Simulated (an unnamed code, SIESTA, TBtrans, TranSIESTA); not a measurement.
# Self-consistent current against the zero-bias estimate: atomic chains with a guest or a stretched bond

Is it enough to integrate the zero-bias transmission over the bias window, or must the potential be solved again at each voltage?

How it was computed: SIESTA 5.4.2 with TranSIESTA and TBtrans: numerical atomic orbitals, PseudoDojo norm-conserving files converted to PSML, energy shift 0.01 Ry unless named, half-infinite leads by self-energies, 300 K. The conductance is the thermal mean of T(E) in units of G0 = 2e²/h for one cell. The bias was raised in steps, each from the density of the step before; the estimate integrates the zero-bias T(E) between Fermi functions at ±V/2. Currents hold both spins. Functional and basis are listed by row.

Results:

```
row                                    junction        level  relaxed  T(E_F) / channels   G (G0)  bias (V)  current, self-consistent  current, fixed T(E)  ratio
  1            Sn chain with one H atom in line     PBE, SZP       no               0.95     2.85      1.00                    161 μA               220 μA  0.732
  2   Ag chain with one bond drawn out by 0.8 Å     PBE, DZP       no               0.82    0.824      1.00                   58.1 μA              62.8 μA  0.926
  3    Ir chain with a C atom bridging one bond     PBE, DZP   partly               0.58     3.37      1.00                    245 μA               265 μA  0.923
  4  Rh chain with a Cl atom on top of one atom  PBEsol, DZP   partly               0.57     3.19    −0.900                   −205 μA              −238 μA  0.859
  5            Zr chain with one C atom in line     LDA, DZP      yes               0.41     2.41     0.700                    126 μA               129 μA  0.980
  6   Bi chain with an O atom bridging one bond     PBE, DZP      yes               0.34     1.01    −0.900                  −71.4 μA             −72.1 μA  0.990
  7   Nb chain with one bond drawn out by 2.0 Å  PBEsol, SZP       no               0.14    0.845      1.00                   64.6 μA              64.9 μA  0.996
  8          Ga chain with two Cl atoms in line     PBE, DZP      yes              0.050    0.149      1.50                   15.4 μA              17.4 μA  0.885
  9            CN in line between two Na chains  PBEsol, DZP   partly             0.0073  0.00725      1.20                  0.335 μA             0.577 μA  0.580
 10              C3 chain between two Na chains     PBE, DZP      yes             0.0021  0.00209      1.00                   77.7 nA             0.136 μA  0.572
```

What this shows: At the last voltage that each sweep reached, the one shown, the fixed zero-bias T(E) gives the self-consistent current within 10 % for 5 of the 10 junctions; the ratios run from 0.572 to 0.996. It misses most for row 10 (C3 chain between two Na chains), where the self-consistent current is 0.572 times the estimate. The ratio is under 0.95 in 7 rows and over 1.05 in 0. Two things that the fixed curve leaves out can lower the current: the leads' bands slide against each other under bias and overlap less, and the bridge's levels move with the potential; they were not told apart here. Plain Ohm's law, I = G V, can be checked by hand: row 1 gives 2.85 × 77.48 µS × 1.00 V = 221 μA against 161 μA; over all rows the current is 0.480 to 1.01 times that. Junctions that pass over half of their lead's channels miss by a median factor of 1.12, the others by 1.07; the groups are small and their spreads overlap.

Caveats: Levels and top voltages differ between rows. No row is spin-polarised, though low-coordinated Ir, Nb, Rh and Zr can carry moments. Lone O2, N, B, C or O guests can be open-shell. Sweeps over 0.15 electron out of balance at that voltage are left out. Ratios at lower voltages can lie on the other side of 1; relaxations ran at DZP. No spin-orbit coupling; semilocal levels. Transport is coherent: no heating, no vibrations, atoms held under bias. Of the 420 sessions of this class, the number left out whole is 136, for an early edition of the runs, faulty files, no convergence, a gapped lead or one at a band edge, G over 15 % from T(E_F), a Fermi level near vacuum, forces over 9 eV/Å or a relaxation far from its end, over 0.1 electron out of balance, couplings past the next layer or a poor join to the electrodes, a rerun that disagreed, or no guest. 63 sessions, partly the same, have records that are kept apart from joined tables.

Wall times in the study that this comes from, which may hold more runs than are used here, on shared hosts:

| program | run | level | formula | atoms | k-mesh | basis | transverse mesh | hardware | runs | wall time |
| --- | --- | --- | --- | --- | --- | --- | --- | --- | --- | --- |
| SIESTA | SCF | PBE | Sn; Ga | 3 | 1×1×2 | SZP; DZP | 1×1 | 2 MPI ranks of Arm Neoverse V2 | 2 | 5 to 5.4 s each |
| TranSIESTA | SCF | PBE | Sn10H; Ga5Cl | 11 to 12 | 1×1×2 | SZP; DZP | 1×1 | 2 MPI ranks of Arm Neoverse V2 | 4 | 22 to 44 s each |
| TBtrans | transmission | PBE | Sn10H; Ga5Cl | 11 to 12 | 1×1×2 | SZP; DZP | 1×1 | 2 MPI ranks of Arm Neoverse V2 | 13 | 1.5 to 2.2 s each |
| SIESTA | SCF | PBE | Ag | 3 | 1×1×2 | DZP | 1×1 | 1 thread of Intel Xeon at 2.70GHz | 1 | 12 s |
| TranSIESTA | SCF | PBE | Ag | 10 | 1×1×2 | DZP | 1×1 | 1 thread of Intel Xeon at 2.70GHz | 2 | 53 to 68 s each |
| TBtrans | transmission | PBE | Ag | 10 | 1×1×2 | DZP | 1×1 | 1 thread of Intel Xeon at 2.70GHz | 3 | 4 to 5.7 s each |
| SIESTA | SCF | PBE | Ir | 4 | 1×1×2 | DZP | 1×1 | 4 MPI ranks of Arm Neoverse V2 | 1 | 3.4 s |
| TranSIESTA | SCF | PBE | Ir12C | 13 | 1×1×2 | DZP | 1×1 | 4 MPI ranks of Arm Neoverse V2 | 2 | 16 to 27 s each |
| TBtrans | transmission | PBE | Ir12C | 13 | 1×1×2 | DZP | 1×1 | 4 MPI ranks of Arm Neoverse V2 | 6 | 2.5 to 2.6 s each |
| SIESTA | SCF | PBEsol | Rh | 4 | 1×1×2 | DZP | 1×1 | 2 MPI ranks of Arm Neoverse V2 | 1 | 6.9 s |
| TranSIESTA | SCF | PBEsol | Rh13Cl | 14 | 1×1×2 | DZP | 1×1 | 2 MPI ranks of Arm Neoverse V2 | 2 | 46 to 67 s each |
| TBtrans | transmission | PBEsol | Rh13Cl | 14 | 1×1×2 | DZP | 1×1 | 2 MPI ranks of Arm Neoverse V2 | 4 | 4.3 s each |
| SIESTA | relaxation | LDA | Zr10C | 11 | 1×1×4 | DZP | – | 4 MPI ranks of Arm Neoverse V1 | 1 | 52 s |
| SIESTA | SCF | LDA | Zr | 3 | 1×1×2 | DZP | 1×1 | 4 MPI ranks of Arm Neoverse V1 | 1 | 3.5 s |
| TranSIESTA | SCF | LDA | Zr10C | 11 | 1×1×2 | DZP | 1×1 | 4 MPI ranks of Arm Neoverse V1 | 2 | 12 to 18 s each |
| TBtrans | transmission | LDA | Zr10C | 11 | 1×1×2 | DZP | 1×1 | 4 MPI ranks of Arm Neoverse V1 | 5 | 1.6 to 1.8 s each |
| SIESTA | relaxation | PBE | Bi10O | 11 | 1×1×4 | DZP | – | 2 MPI ranks of Intel Xeon Platinum 8259CL at 2.50GHz (Skylake/Cascade Lake) | 1 | 24 min |
| SIESTA | SCF | PBE | Bi | 3 | 1×1×2 | DZP | 1×1 | 2 MPI ranks of Intel Xeon Platinum 8259CL at 2.50GHz (Skylake/Cascade Lake) | 1 | 17 s |
| TranSIESTA | SCF | PBE | Bi10O | 11 | 1×1×2 | DZP | 1×1 | 2 MPI ranks of Intel Xeon Platinum 8259CL at 2.50GHz (Skylake/Cascade Lake) | 2 | 60 to 99 s each |
| TBtrans | transmission | PBE | Bi10O | 11 | 1×1×2 | DZP | 1×1 | 2 MPI ranks of Intel Xeon Platinum 8259CL at 2.50GHz (Skylake/Cascade Lake) | 4 | 3.8 to 4.2 s each |
| SIESTA | SCF | PBEsol | Nb | 4 | 1×1×2 | SZP | 1×1 | 4 MPI ranks of Arm Neoverse V1 | 1 | 5 s |
| TranSIESTA | SCF | PBEsol | Nb | 12 | 1×1×2 | SZP | 1×1 | 4 MPI ranks of Arm Neoverse V1 | 2 | 31 to 34 s each |
| TBtrans | transmission | PBEsol | Nb | 12 | 1×1×2 | SZP | 1×1 | 4 MPI ranks of Arm Neoverse V1 | 6 | 1.4 s each |
| SIESTA | relaxation | PBE | Ga5Cl | 12 | 1×1×4 | DZP | – | 2 MPI ranks of Arm Neoverse V2 | 1 | 4.3 min |
| SIESTA | SCF | PBEsol | Na | 3 | 1×1×2 | DZP | 1×1 | 4 MPI ranks of Arm Neoverse V2 | 1 | 3.6 s |
| TranSIESTA | SCF | PBEsol | Na10CN | 12 | 1×1×2 | DZP | 1×1 | 4 MPI ranks of Arm Neoverse V2 | 2 | 14 to 25 s each |
| TBtrans | transmission | PBEsol | Na10CN | 12 | 1×1×2 | DZP | 1×1 | 4 MPI ranks of Arm Neoverse V2 | 5 | 0.72 to 0.75 s each |
| SIESTA | relaxation | PBE | Na10C3 | 13 | 1×1×3 | DZP | – | 4 MPI ranks of Arm Neoverse N1 | 1 | 20 min |
| SIESTA | SCF | PBE | Na | 3 | 1×1×2 | DZP | 1×1 | 4 MPI ranks of Arm Neoverse N1 | 1 | 5.5 s |
| TranSIESTA | SCF | PBE | Na10C3 | 13 | 1×1×2 | DZP | 1×1 | 4 MPI ranks of Arm Neoverse N1 | 2 | 34 s to 1.8 min each |
| TBtrans | transmission | PBE | Na10C3 | 13 | 1×1×2 | DZP | 1×1 | 4 MPI ranks of Arm Neoverse N1 | 6 | 0.9 to 0.96 s each |

Each time is that of one step. Some steps read the files of earlier runs, which need not all be listed here.

[Logs are printed without paths, hosts, clocks, repeated set-up lines and the standing remarks that a program may print on its own settings, such as how far it seeks lower states.]
